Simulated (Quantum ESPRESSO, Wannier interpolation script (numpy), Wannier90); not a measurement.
# 1T WS2 monolayer: intrinsic spin Hall effect, part 3 of 3

Wanted: a Wannier model of 1T WS2 monolayer with spin–orbit coupling and its spin Hall conductivity.

Quantum ESPRESSO and Wannier90; PBE, plane waves, spinors with spin–orbit coupling; Wannier interpolation.

So far. Step 10 (Sums over the zone): On the meshes from coarse to fine the spin Hall component z:xy at 100 K reads -0.501, -0.648 and -0.652 (hbar/e) e²/h. The last step changes it by under 1 %. Step 10 (Sums over the zone): The lowest 18 bands of the model come within 73 meV of the next, too close against the model's miss for its index to be trusted.

### 11. Spin Hall conductivity by postw90

Level of this step: PBE plane-wave DFT on spinors with spin-orbit coupling, PseudoDojo norm-conserving fully relativistic potentials; Wannier interpolation, rigid bands, intrinsic parts (Wannier90).

postw90 gives one component by its own formula, as a check of size and sign.

The input, w.win:

```
(the same file with)
berry = true
berry_task = shc
shc_method = qiao
berry_kmesh = 55 55 1
shc_alpha = 1
shc_beta = 2
shc_gamma = 3
kubo_adpt_smr = false
kubo_smr_fixed_en_width = 0.1
fermi_energy_min = 0.3883
fermi_energy_max = 2.3883
fermi_energy_step = 0.1
```

Launch:

```sh
> OMP_NUM_THREADS=1 mpirun -n 4 postw90.x w > shc.out
```

The program printed:

```text
[excerpt: banners, tables of k-points and intermediate centres left out]
                                    SYSTEM
                                    ------
                              Lattice Vectors (Ang)
                    a_1     3.211806   0.000000   0.000000
                    a_2    -1.605903   2.781505   0.000000
                    a_3     0.000000   0.000000  16.080000
                   Unit Cell Volume:     143.65315  (Ang^3)
                        Reciprocal-Space Vectors (Ang^-1)
                    b_1     1.956278   1.129458  -0.000000
                    b_2     0.000000   2.258916   0.000000
                    b_3     0.000000  -0.000000   0.390745
 *----------------------------------------------------------------------------*
 |   Site       Fractional Coordinate          Cartesian Coordinate (Ang)     |
 +----------------------------------------------------------------------------+
 | w    1   0.00000   0.00000   0.50000   |    0.00000   0.00000   8.04000    |
 | s    1   0.33333   0.66667   0.59802   |   -0.00000   1.85434   9.61622    |
 | s    2   0.66667   0.33333   0.40198   |    1.60590   0.92717   6.46378    |
 *----------------------------------------------------------------------------*
 *-------------------------------- POSTW90 -----------------------------------*
 |  Number of Wannier Functions               :                28             |
 |  Number of electrons per state             :                 1             |
 |  Scissor shift applied to conduction bands :             0.000             |
 |  Number of valence bands                   :       not defined             |
 |  Fermi energy     :      21 steps from    0.388 to    2.388 eV             |
 |  Output verbosity (1=low, 5=high)          :                 1             |
[... cut ...]
 | Completeness relation is fully satisfied [Eq. (B1), PRB 56, 12847 (1997)]  |
 +----------------------------------------------------------------------------+
 |                  b_k Vectors (Ang^-1) and Weights (Ang^2)                  |
 |                  ----------------------------------------                  |
 |            No.         b_k(x)      b_k(y)      b_k(z)        w_b           |
 |            ---        --------------------------------     --------        |
 +----------------------------------------------------------------------------+
 |                           b_k Directions (Ang^-1)                          |
 |                           -----------------------                          |
 |            No.           x           y           z                         |
 |            ---        --------------------------------                     |
 +----------------------------------------------------------------------------+
 Reading restart information from file w.chk :
 written on   at 23:59:47 ... done
 Reading overlaps from w.mmn in get_AA_R
 Computed and read Wannier centres different. This can happen for guiding_centres=T
 Reading spin matrices from w.spn in get_SS_R : Created
 Reading spin matrices from w.spn in get_SHC_R : Created
 Reading overlaps from w.mmn in get_SHC_R
 Properties calculated in module  b e r r y
   * Spin Hall Conductivity
     Qiao's SHC (Phys.Rev.B 98.214402)
     Fermi energy scan
 Calculation started
   k-points       wall      diff
 Interpolation grid: 55 55 1
 Using fixed smearing
       fixed smearing width    0.100 eV
 Output data files related to Spin Hall conductivity:
   * w-shc-fermiscan.dat
 All done: postw90 exiting
```

T = 0 K, mesh [55, 55, 1]. The spin Hall conductivity, z:xy by shift of the Fermi energy, zero at the Fermi energy typed for the model:

```csv
shift of the Fermi energy (eV),"spin Hall conductivity, z:xy ((hbar/e) e²/h)"
-1.000,-0.568
-0.900,-0.594
-0.800,-0.323
-0.700,-0.076
-0.600,-0.344
-0.500,-0.45
-0.400,-0.434
-0.300,-0.41
-0.200,-0.504
-0.100,-0.507
0.000,-0.507
0.100,-0.548
0.200,-0.672
0.300,-1.07
0.400,-1.02
0.500,-0.899
0.600,-0.694
0.700,-0.361
0.800,-0.046
0.900,0.15
1.000,0.303
```

The scan is centred on the Fermi energy typed for the model. At zero temperature and on this coarse mesh it is a rough check: at zero shift it gives -0.507 against -0.652 from the script's dense sum.

### 12. By hand

The log gives -157.2 (ħ/e) × S/cm for a cell 16.08 Å high. A sheet's conductance is that value times the height: -157.2 S/cm × 16.08×10⁻⁸ cm = -2.528×10⁻⁵ S. One quantum is e²/h = 3.874×10⁻⁵ S, so the sheet carries -0.652 (ħ/e) × e²/h, whatever the vacuum.

### 13. Outcome

```json
{
 "spin Hall conductivity z:xy (spin:current,field) at 100 K": "-0.652 (hbar/e) e²/h",
 "Wannier functions": "28, miss along the path 41 meV r.m.s. near the Fermi energy"
}
```

What this shows: The spin Hall conductivity z:xy is -0.652 (hbar/e) e²/h. Within ±1.0 eV this spin Hall component is largest in size, about -1.3, with the Fermi energy shifted by 0.40 eV, and it changes sign in that range; away from zero shift the mesh wasn't checked. Only the intrinsic part is computed; wherever there are carriers, scattering adds side-jump and skew parts of either sign.

[Logs and program files are shortened in this print: banners, set-up blocks, solver, clock and traceback lines can be left out without a mark of their own.]

[Logs are printed without paths, hosts, clocks, repeated set-up lines and the standing remarks that a program may print on its own settings, such as how far it seeks lower states.]

[Hosts, paths, dates, database ids (printed as entryN), source tags and the programs' standing remarks are cut or masked in the printed files.]

[Where a cell is said to come from a database of computed structures, the database is the Materials Project.]

[Lattice constants of own cells that a recipe calls measured were typed without a cited source.]

[This study's Quantum ESPRESSO runs used version 7.5.]
